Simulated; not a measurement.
## Ru(0001): dipole of the cell against applied field, fitted and tested on a withheld row

System: Ru(0001), 7 Ru in the cell. Cell as run: a = 2.700, b = 2.700, c = 30.830 Å, angles 90.0, 90.0, 60.0°, 7 atoms. From the study “How Ru(0001) screens a field”.

Method: plane-wave DFT, LDA, built-in PAW; screening of a field by a metal slab. The program's warnings: bands taken in and xc potential rough in thin density. The atoms are held at bulk positions with the tabulated experimental lattice constant.

Results; the value marked ? is withheld:

| applied field (V/Å) | dipole of the cell (e·Å) |
| --- | --- |
| -0.2 | -0.1143 |
| -0.1 | -0.0571 |
| -0.05 | -0.0286 |
| 0 | 0.0000 |
| 0.05 | 0.0286 |
| 0.1 | ? |
| 0.2 | 0.1143 |
| 0.4 | 0.2287 |

**Question.** What dipole of the cell should the row at applied field = 0.1 V/Å hold? Fit a suitable law to the other rows.

**Law.** In a weak field the induced dipole is proportional to the field, so the points should lie on a straight line whose intercept is the permanent dipole. In symbols, p = c0 + c1 F, with dipole of the cell in e·Å.

**Fit.** Least squares on 7 rows: the means are 0.0428571 for F and 0.0245143 for the value; the sums about the means are Sxx = 0.242143 and Sxy = 0.138416. So c1 = Sxy/Sxx = 0.571628 and c0 = 0.0245143 − c1 × 0.0428571 = 1.5929e-5.

| applied field (V/Å) | computed | fit | computed − fit |
| --- | --- | --- | --- |
| -0.2 | -0.1143 | -0.11431 | 0.00001 |
| -0.1 | -0.0571 | -0.05715 | 0.00005 |
| -0.05 | -0.0286 | -0.02857 | -0.00003 |
| 0 | 0.0000 | 0.00002 | -0.00002 |
| 0.05 | 0.0286 | 0.02860 | 0.00000 |
| 0.2 | 0.1143 | 0.11434 | -0.00004 |
| 0.4 | 0.2287 | 0.22867 | 0.00003 |

The slope, 0.572 e Å²/V, is the response of the cell; times 14.40 eV Å it is a polarisability volume α of 8.23 Å³. Over the cell's area of 6.313 Å², 4πα/A = 16.4 Å, which in a slab model is d (1 − 1/ε).

**Prediction.** At applied field = 0.1 V/Å the law predicts 0.05718 e·Å. The computed value is 0.0571 e·Å, 0.00008 below the prediction (0.1 % of it). The row lies between fitted rows, so this is an interpolation. The miss is 2.6 times the rms residual of the fit, 0.00003.

Wall times in the study that this comes from, which may hold more runs than are used here (SCF, LDA, Ru, 7 atoms, k-mesh 24×24×1, cutoff 420 eV): 8 runs, 16 to 20 s each, on 4 threads of AMD EPYC 9R14 (Zen 4), shared host.

[Hosts, paths, dates, database ids (printed as entryN), source tags and the programs' standing remarks are cut or masked in the printed files.]

[Maps of the electrostatic potential energy from the program leave out the sawtooth potential of an applied field or a dipole correction, so their vacuum need not be flat; planar profiles and work functions include it.]
